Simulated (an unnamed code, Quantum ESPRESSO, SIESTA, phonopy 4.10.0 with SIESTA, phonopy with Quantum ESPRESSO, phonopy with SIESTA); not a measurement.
# Li3V (Pm-3m): converging finite-displacement phonons, part 2 of 3

Which setting is enough for the force constants of Li3V (Pm-3m)?

Quantum ESPRESSO 7.5; DFT PBEsol, plane waves, GBRV ultrasoft pseudopotentials (first level; the others are named where they enter).

So far, highest optical zone-centre mode (no LO-TO term) (cm⁻¹): step 5 (force constants by phonopy, Quantum ESPRESSO PBEsol (own …) 414.

The structure was built from a prototype and need not be the compound's stable phase.

## Step 7: From forces to phonons, smearing 0.1 eV

Level of this step: DFT PBEsol, numerical atomic orbitals (DZP), PseudoDojo norm-conserving pseudopotentials converted to PSML (phonopy 4.10.0 with SIESTA).

phonons.py reads:

```python
import numpy as np
import phonopy

ph = phonopy.load('phonopy_disp.yaml', produce_fc=False, is_nac=False)
f = np.load('forces.npy')
ph.forces = f - f.mean(axis=1, keepdims=True)
ph.produce_force_constants()
ph.symmetrize_force_constants()
ph.run_qpoints([[0, 0, 0]])
print('THz', np.round(ph.qpoints.frequencies[0], 3))
ph.set_irreps([0, 0, 0], degeneracy_tolerance=0.05)
ph.show_irreps()
```

Started as:

```sh
python phonons.py
```

The program printed:

```text
THz [-0.    -0.     0.     6.162  6.162  6.162 10.61  10.61  10.61  12.773
 12.773 12.773]

-------------------------------
  Irreducible representations
-------------------------------
q-point: [0. 0. 0.]
Point group: m-3m
Point group at q-point: m-3m

Original rotation matrices:

     1         2         3         4         5         6
 --------  --------  --------  --------  --------  --------
  1  0  0  -1  0  0   0 -1  0   0  1  0  -1  0  0   1  0  0
  0  1  0   0 -1  0   1  0  0  -1  0  0   0 -1  0   0  1  0
  0  0  1   0  0 -1   0  0  1   0  0 -1   0  0  1   0  0 -1

     7         8         9        10        11        12
 --------  --------  --------  --------  --------  --------
[...]
13        14        15        16        17        18
 --------  --------  --------  --------  --------  --------
[...]
37        38        39        40        41        42
[...]
43        44        45        46        47        48
[...]
Transformation matrix:

 1.000  0.000  0.000
 0.000  1.000  0.000
 0.000  0.000  1.000
[...]
C4^2       sgh       C2        sgd       C3        S6
[...]
C2        sgd       C3        S6        C4        S4
[...]
C3        S6        C2        sgd       C3        S6
[...]
C4        S4        C3        S6        C4        S4
[...]
C3        S6        C2        sgd       C3        S6
 --------  --------  --------  --------  --------  --------
[...]
C2        sgd       C3        S6        C4        S4
 --------  --------  --------  --------  --------  --------
[...]
0  0 -1   0  0  1   0  0 -1   0  0  1   0  0 -1   0  0  1
  0 -1  0   0  1  0  -1  0  0   1  0  0   0  1  0   0 -1  0

Character table:

  1 (  -0.000): T1u
    ( 3,   0.0) ( 3, 180.0) ( 1,   0.0) ( 1, 180.0) ( 1, 180.0) ( 1,   0.0)
    ( 1,   0.0) ( 1, 180.0) ( 1, 180.0) ( 1,   0.0) ( 1, 180.0) ( 1,   0.0)
    ( 1, 180.0) ( 1,   0.0) ( 1, 180.0) ( 1,   0.0) ( 0,   0.0) ( 0,   0.0)
[...]
4 (   6.162): T1u
[...]
7 (  10.610): T2u
[...]
10 (  12.773): T1u
[...]
( 0,   0.0) ( 0,   0.0) ( 1, 180.0) ( 1,   0.0) ( 0,   0.0) ( 0,   0.0)
    ( 1, 180.0) ( 1,   0.0) ( 0,   0.0) ( 0,   0.0) ( 1,   0.0) ( 1, 180.0)
```

The highest optical mode goes from 414 cm⁻¹ in the first run to 426 cm⁻¹ in the same cell.

## Step 8: Side by side: Quantum ESPRESSO PBEsol GBRV ultrasoft 45 (own cell) and SIESTA PBEsol DZP, width 0.1 eV

Both runs label their modes, so like is set beside like.

Worked out from the results:

| Property | Result |
| --- | --- |
| root-mean-square difference | 8.29 cm⁻¹ |
| largest difference | 12.34 cm⁻¹ |

Optical modes, paired by symmetry label. Frequencies side by side, by row:

| q (reciprocal lattice) | mode | Quantum ESPRESSO PBEsol GBRV ultrasoft 45 (own cell) (cm⁻¹) | SIESTA PBEsol DZP, width 0.1 eV (cm⁻¹) |
| --- | --- | --- | --- |
| 0 0 0 | 4 | 202 | 205.5 |
| 0 0 0 | 5 | 202 | 205.5 |
| 0 0 0 | 6 | 202 | 205.5 |
| 0 0 0 | 7 | 347.5 | 353.9 |
| 0 0 0 | 8 | 347.5 | 353.9 |
| 0 0 0 | 9 | 347.5 | 353.9 |
| 0 0 0 | 10 | 413.7 | 426.1 |
| 0 0 0 | 11 | 413.7 | 426.1 |
| 0 0 0 | 12 | 413.7 | 426.1 |

The largest difference on the solved modes is 12.3 cm⁻¹, 3.0 % of the first level's highest frequency, on a mode that goes from 414 to 426 cm⁻¹.

## Step 9: Displaced cells, smearing 0.02 eV

forces.py reads:

```python
import os
import numpy as np
from ase.io import read, write
from ase.units import Rydberg
from ase.calculators.siesta import Siesta
from ase.calculators.siesta.parameters import Species
from glob import glob

def calculator(label):
    return Siesta(label='siesta', directory=label, command='mpirun -n 4 siesta < PREFIX.fdf > PREFIX.out', xc='PBEsol', basis_set='DZP',
                  energy_shift=0.005 * Rydberg, mesh_cutoff=800 * Rydberg, spin='non-polarized', pseudo_path=os.path.abspath('pseudo'), symlink_pseudos=True,
                  species=[Species(symbol=e, basis_set='DZP', pseudopotential=e + '.psml') for e in ['V', 'Li']],
                  fdf_arguments={'kgrid.MonkhorstPack': ['10 0 0 0.0', '0 10 0 0.0', '0 0 10 0.0'], 'SCF.DM.Tolerance': 1e-6, 'MaxSCFIterations': 200, 'SCF.MustConverge': True,
                                 'ElectronicTemperature': '0.02 eV', 'SCF.Mixer.Weight': 0.2, 'SCF.Mixer.History': 8, 'Diag.ParallelOverK': True, 'PAO.Polarization.NonPerturbative': True,
                                 'Grid.CellSampling': ['0.5 0.5 0.0', '0.5 0.0 0.5', '0.0 0.5 0.5']})

forces = []
for name in sorted(glob('POSCAR-*')):
    atoms = read(name, format='vasp')
    atoms.calc = calculator(name.replace('POSCAR', 'disp'))
    forces.append(atoms.get_forces())
    print(name, 'energy', round(atoms.get_potential_energy(), 6), 'eV  largest force', round(float(abs(forces[-1]).max()), 5), 'eV/A', flush=True)
np.save('forces.npy', np.array(forces))
```

POSCAR reads:

```
V  Li
 1.0000000000000000
     3.9869185000000007    0.0000000000000000    0.0000000000000000
     0.0000000000000000    3.9869185000000007    0.0000000000000000
     0.0000000000000000    0.0000000000000000    3.9869185000000007
 V   Li 
   1   3
Direct
  0.0000000000000000  0.0000000000000000  0.0000000000000000
  0.0000000000000000  0.5000000000000000  0.5000000000000000
  0.5000000000000000  0.0000000000000000  0.5000000000000000
  0.5000000000000000  0.5000000000000000  0.0000000000000000
```

displace.py reads:

```python
import phonopy
from phonopy.interface.calculator import read_crystal_structure, write_supercells_with_displacements

cell, info = read_crystal_structure('POSCAR', interface_mode='vasp')
ph = phonopy.Phonopy(cell, supercell_matrix=[1, 1, 1], primitive_matrix='P')
ph.generate_displacements(distance=0.02)
write_supercells_with_displacements('vasp', ph.supercell, ph.supercells_with_displacements)
ph.save('phonopy_disp.yaml')
print(len(ph.supercells_with_displacements), 'displaced supercells of', len(ph.supercell), 'atoms')
```

Started as:

```sh
python displace.py
python forces.py
```

The program printed:

```text
POSCAR-001 energy -2585.994801 eV  largest force 0.07358 eV/A
POSCAR-002 energy -2585.995049 eV  largest force 0.04543 eV/A
```

The largest force components lie between 0.045 and 0.074 eV/Å.

## Step 10: From forces to phonons, smearing 0.02 eV

phonons.py is that of step 7.

Started as:

```sh
python phonons.py
```

The program printed:

```text
THz [-0.     0.     0.     5.864  5.864  5.864 10.584 10.584 10.584 12.66
 12.66  12.66 ]

-------------------------------
  Irreducible representations
-------------------------------
q-point: [0. 0. 0.]
Point group: m-3m
Point group at q-point: m-3m

Original rotation matrices:

     1         2         3         4         5         6
 --------  --------  --------  --------  --------  --------
  1  0  0  -1  0  0   0 -1  0   0  1  0  -1  0  0   1  0  0
  0  1  0   0 -1  0   1  0  0  -1  0  0   0 -1  0   0  1  0
  0  0  1   0  0 -1   0  0  1   0  0 -1   0  0  1   0  0 -1

     7         8         9        10        11        12
 --------  --------  --------  --------  --------  --------
[...]
13        14        15        16        17        18
 --------  --------  --------  --------  --------  --------
[...]
37        38        39        40        41        42
[...]
43        44        45        46        47        48
[...]
Transformation matrix:

 1.000  0.000  0.000
 0.000  1.000  0.000
 0.000  0.000  1.000

[...]
C4^2       sgh       C2        sgd       C3        S6
[...]
C2        sgd       C3        S6        C4        S4
[...]
C3        S6        C2        sgd       C3        S6
[...]
C4        S4        C3        S6        C4        S4
[...]
C3        S6        C2        sgd       C3        S6
 --------  --------  --------  --------  --------  --------
[...]
C2        sgd       C3        S6        C4        S4
 --------  --------  --------  --------  --------  --------
[...]
0  0 -1   0  0  1   0  0 -1   0  0  1   0  0 -1   0  0  1
  0 -1  0   0  1  0  -1  0  0   1  0  0   0  1  0   0 -1  0

Character table:

  1 (  -0.000): T1u
    ( 3,   0.0) ( 3, 180.0) ( 1,   0.0) ( 1, 180.0) ( 1, 180.0) ( 1,   0.0)
    ( 1,   0.0) ( 1, 180.0) ( 1, 180.0) ( 1,   0.0) ( 1, 180.0) ( 1,   0.0)
    ( 1, 180.0) ( 1,   0.0) ( 1, 180.0) ( 1,   0.0) ( 0,   0.0) ( 0,   0.0)
[...]
4 (   5.864): T1u
[...]
7 (  10.584): T2u
[...]
10 (  12.660): T1u
[...]
( 0,   0.0) ( 0,   0.0) ( 1, 180.0) ( 1,   0.0) ( 0,   0.0) ( 0,   0.0)
    ( 1, 180.0) ( 1,   0.0) ( 0,   0.0) ( 0,   0.0) ( 1,   0.0) ( 1, 180.0)
```

The highest optical mode goes from 414 cm⁻¹ in the first run to 422 cm⁻¹ in the same cell.

## Step 11: Side by side: Quantum ESPRESSO PBEsol GBRV ultrasoft 45 (own cell) and SIESTA PBEsol DZP, width 0.02 eV

Numbers from this step:

| Quantity | Value |
| --- | --- |
| root-mean-square difference | 6.96 cm⁻¹ |
| largest difference | 8.56 cm⁻¹ |

Optical modes, paired by symmetry label. Frequencies side by side, by row:

| q (reciprocal lattice) | mode | Quantum ESPRESSO PBEsol GBRV ultrasoft 45 (own cell) (cm⁻¹) | SIESTA PBEsol DZP, width 0.02 eV (cm⁻¹) |
| --- | --- | --- | --- |
| 0 0 0 | 4 | 202 | 195.6 |
| 0 0 0 | 5 | 202 | 195.6 |
| 0 0 0 | 6 | 202 | 195.6 |
| 0 0 0 | 7 | 347.5 | 353 |
| 0 0 0 | 8 | 347.5 | 353 |
| 0 0 0 | 9 | 347.5 | 353 |
| 0 0 0 | 10 | 413.7 | 422.3 |
| 0 0 0 | 11 | 413.7 | 422.3 |
| 0 0 0 | 12 | 413.7 | 422.3 |

The largest difference on the solved modes is 8.6 cm⁻¹, 2.1 % of the first level's highest frequency, on a mode that goes from 414 to 422 cm⁻¹.

## Step 12: Displaced cells, smearing 0.05 eV

Edit forces.py of step 9 so:

```diff
@@ -13,3 +13,3 @@
                   fdf_arguments={'kgrid.MonkhorstPack': ['10 0 0 0.0', '0 10 0 0.0', '0 0 10 0.0'], 'SCF.DM.Tolerance': 1e-6, 'MaxSCFIterations': 200, 'SCF.MustConverge': True,
-                                 'ElectronicTemperature': '0.02 eV', 'SCF.Mixer.Weight': 0.2, 'SCF.Mixer.History': 8, 'Diag.ParallelOverK': True, 'PAO.Polarization.NonPerturbative': True,
+                                 'ElectronicTemperature': '0.05 eV', 'SCF.Mixer.Weight': 0.2, 'SCF.Mixer.History': 8, 'Diag.ParallelOverK': True, 'PAO.Polarization.NonPerturbative': True,
                                  'Grid.CellSampling': ['0.5 0.5 0.0', '0.5 0.0 0.5', '0.0 0.5 0.5']})
```

POSCAR is that of step 9.

displace.py is that of step 9.

Started as:

```sh
python displace.py
python forces.py
```

The program printed:

```text
POSCAR-001 energy -2585.96215 eV  largest force 0.07357 eV/A
POSCAR-002 energy -2585.962399 eV  largest force 0.04545 eV/A
```

The largest force components lie between 0.045 and 0.074 eV/Å.

## Step 13: Force constants by phonopy, smearing 0.05 eV

phonons.py is that of step 10.

Started as:

```sh
python phonons.py
```

The program printed:

```text
THz [-0.     0.     0.     5.947  5.947  5.947 10.59  10.59  10.59  12.69
 12.69  12.69 ]

-------------------------------
  Irreducible representations
-------------------------------
q-point: [0. 0. 0.]
Point group: m-3m
Point group at q-point: m-3m

Original rotation matrices:

     1         2         3         4         5         6
 --------  --------  --------  --------  --------  --------
  1  0  0  -1  0  0   0 -1  0   0  1  0  -1  0  0   1  0  0
  0  1  0   0 -1  0   1  0  0  -1  0  0   0 -1  0   0  1  0
  0  0  1   0  0 -1   0  0  1   0  0 -1   0  0  1   0  0 -1

     7         8         9        10        11        12
 --------  --------  --------  --------  --------  --------
[...]
13        14        15        16        17        18
 --------  --------  --------  --------  --------  --------
[...]
37        38        39        40        41        42
[...]
43        44        45        46        47        48
[...]
Transformation matrix:

 1.000  0.000  0.000
 0.000  1.000  0.000
 0.000  0.000  1.000

[...]
C4^2       sgh       C2        sgd       C3        S6
[...]
C2        sgd       C3        S6        C4        S4
[...]
C3        S6        C2        sgd       C3        S6
[...]
C4        S4        C3        S6        C4        S4
[...]
C3        S6        C2        sgd       C3        S6
 --------  --------  --------  --------  --------  --------
[...]
C2        sgd       C3        S6        C4        S4
 --------  --------  --------  --------  --------  --------
[...]
0  0 -1   0  0  1   0  0 -1   0  0  1   0  0 -1   0  0  1
  0 -1  0   0  1  0  -1  0  0   1  0  0   0  1  0   0 -1  0

Character table:

  1 (  -0.000): T1u
    ( 3,   0.0) ( 3, 180.0) ( 1,   0.0) ( 1, 180.0) ( 1, 180.0) ( 1,   0.0)
    ( 1,   0.0) ( 1, 180.0) ( 1, 180.0) ( 1,   0.0) ( 1, 180.0) ( 1,   0.0)
    ( 1, 180.0) ( 1,   0.0) ( 1, 180.0) ( 1,   0.0) ( 0,   0.0) ( 0,   0.0)
[...]
4 (   5.947): T1u
[...]
7 (  10.590): T2u
[...]
10 (  12.690): T1u
[...]
( 0,   0.0) ( 0,   0.0) ( 1, 180.0) ( 1,   0.0) ( 0,   0.0) ( 0,   0.0)
    ( 1, 180.0) ( 1,   0.0) ( 0,   0.0) ( 0,   0.0) ( 1,   0.0) ( 1, 180.0)
```

The highest optical mode goes from 414 cm⁻¹ in the first run to 423 cm⁻¹ in the same cell.

## Step 14: The two compared: Quantum ESPRESSO PBEsol GBRV ultrasoft 45 (own cell) and SIESTA PBEsol DZP, width 0.05 eV

Numbers from this step:

* root-mean-square difference: 6.78 cm⁻¹
* largest difference: 9.55 cm⁻¹

Optical modes, paired by symmetry label. Frequencies side by side, by row:

| q (reciprocal lattice) | mode | Quantum ESPRESSO PBEsol GBRV ultrasoft 45 (own cell) (cm⁻¹) | SIESTA PBEsol DZP, width 0.05 eV (cm⁻¹) |
| --- | --- | --- | --- |
| 0 0 0 | 4 | 202 | 198.4 |
| 0 0 0 | 5 | 202 | 198.4 |
| 0 0 0 | 6 | 202 | 198.4 |
| 0 0 0 | 7 | 347.5 | 353.2 |
| 0 0 0 | 8 | 347.5 | 353.2 |
| 0 0 0 | 9 | 347.5 | 353.2 |
| 0 0 0 | 10 | 413.7 | 423.3 |
| 0 0 0 | 11 | 413.7 | 423.3 |
| 0 0 0 | 12 | 413.7 | 423.3 |

The largest difference on the solved modes is 9.6 cm⁻¹, 2.3 % of the first level's highest frequency, on a mode that goes from 414 to 423 cm⁻¹.

## Step 15: Displaced cells, smearing 0.2 eV

Edit forces.py of step 12 so:

```diff
@@ -13,3 +13,3 @@
                   fdf_arguments={'kgrid.MonkhorstPack': ['10 0 0 0.0', '0 10 0 0.0', '0 0 10 0.0'], 'SCF.DM.Tolerance': 1e-6, 'MaxSCFIterations': 200, 'SCF.MustConverge': True,
-                                 'ElectronicTemperature': '0.05 eV', 'SCF.Mixer.Weight': 0.2, 'SCF.Mixer.History': 8, 'Diag.ParallelOverK': True, 'PAO.Polarization.NonPerturbative': True,
+                                 'ElectronicTemperature': '0.2 eV', 'SCF.Mixer.Weight': 0.2, 'SCF.Mixer.History': 8, 'Diag.ParallelOverK': True, 'PAO.Polarization.NonPerturbative': True,
                                  'Grid.CellSampling': ['0.5 0.5 0.0', '0.5 0.0 0.5', '0.0 0.5 0.5']})
```

POSCAR is that of step 12.

displace.py is that of step 12.

Started as:

```sh
python displace.py
python forces.py
```

The program printed:

```text
POSCAR-001 energy -2585.635511 eV  largest force 0.07691 eV/A
POSCAR-002 energy -2585.63573 eV  largest force 0.04612 eV/A
```

The largest force components lie between 0.046 and 0.077 eV/Å.

## Step 16: From forces to phonons, smearing 0.2 eV

phonons.py is that of step 13.

Started as:

```sh
python phonons.py
```

The program printed:

```text
THz [-0.    -0.    -0.     6.504  6.504  6.504 10.666 10.666 10.666 12.918
 12.918 12.918]

-------------------------------
  Irreducible representations
-------------------------------
q-point: [0. 0. 0.]
Point group: m-3m
Point group at q-point: m-3m

Original rotation matrices:

     1         2         3         4         5         6
 --------  --------  --------  --------  --------  --------
  1  0  0  -1  0  0   0 -1  0   0  1  0  -1  0  0   1  0  0
  0  1  0   0 -1  0   1  0  0  -1  0  0   0 -1  0   0  1  0
  0  0  1   0  0 -1   0  0  1   0  0 -1   0  0  1   0  0 -1

     7         8         9        10        11        12
 --------  --------  --------  --------  --------  --------
[...]
13        14        15        16        17        18
 --------  --------  --------  --------  --------  --------
[...]
37        38        39        40        41        42
[...]
43        44        45        46        47        48
[...]
Transformation matrix:

 1.000  0.000  0.000
 0.000  1.000  0.000
 0.000  0.000  1.000
[...]
C4^2       sgh       C2        sgd       C3        S6
[...]
C2        sgd       C3        S6        C4        S4
[...]
C3        S6        C2        sgd       C3        S6
[...]
C4        S4        C3        S6        C4        S4
[...]
C3        S6        C2        sgd       C3        S6
 --------  --------  --------  --------  --------  --------
[...]
C2        sgd       C3        S6        C4        S4
 --------  --------  --------  --------  --------  --------
[...]
0  0 -1   0  0  1   0  0 -1   0  0  1   0  0 -1   0  0  1
  0 -1  0   0  1  0  -1  0  0   1  0  0   0  1  0   0 -1  0

Character table:

  1 (  -0.000): T1u
    ( 3,   0.0) ( 3, 180.0) ( 1,   0.0) ( 1, 180.0) ( 1, 180.0) ( 1,   0.0)
    ( 1,   0.0) ( 1, 180.0) ( 1, 180.0) ( 1,   0.0) ( 1, 180.0) ( 1,   0.0)
    ( 1, 180.0) ( 1,   0.0) ( 1, 180.0) ( 1,   0.0) ( 0,   0.0) ( 0,   0.0)
[...]
4 (   6.504): T1u
[...]
7 (  10.666): T2u
[...]
10 (  12.918): T1u
[...]
( 0,   0.0) ( 0,   0.0) ( 1, 180.0) ( 1,   0.0) ( 0,   0.0) ( 0,   0.0)
    ( 1, 180.0) ( 1,   0.0) ( 0,   0.0) ( 0,   0.0) ( 1,   0.0) ( 1, 180.0)
```

The highest optical mode goes from 414 cm⁻¹ in the first run to 431 cm⁻¹ in the same cell.

## Step 17: Side by side: Quantum ESPRESSO PBEsol GBRV ultrasoft 45 (own cell) and SIESTA PBEsol DZP, width 0.2 eV

Worked out from the results:

```
root-mean-square difference : 13.98 cm⁻¹
largest difference          : 17.17 cm⁻¹
```

Optical modes, paired by symmetry label. Frequencies side by side, by row:

| q (reciprocal lattice) | mode | Quantum ESPRESSO PBEsol GBRV ultrasoft 45 (own cell) (cm⁻¹) | SIESTA PBEsol DZP, width 0.2 eV (cm⁻¹) |
| --- | --- | --- | --- |
| 0 0 0 | 4 | 202 | 216.9 |
| 0 0 0 | 5 | 202 | 216.9 |
| 0 0 0 | 6 | 202 | 216.9 |
| 0 0 0 | 7 | 347.5 | 355.8 |
| 0 0 0 | 8 | 347.5 | 355.8 |
| 0 0 0 | 9 | 347.5 | 355.8 |
| 0 0 0 | 10 | 413.7 | 430.9 |
| 0 0 0 | 11 | 413.7 | 430.9 |
| 0 0 0 | 12 | 413.7 | 430.9 |

The largest difference on the solved modes is 17.2 cm⁻¹, 4.2 % of the first level's highest frequency, on a mode that goes from 414 to 431 cm⁻¹.

(Part 2 of 3 ends here.)

[Host names and launcher messages were left out of these logs when they were recorded.]

[Logs are printed without paths, hosts, clocks, repeated set-up lines and the standing remarks that a program may print on its own settings, such as how far it seeks lower states.]

[Hosts, paths, dates, database ids (printed as entryN), source tags and the programs' standing remarks are cut or masked in the printed files.]
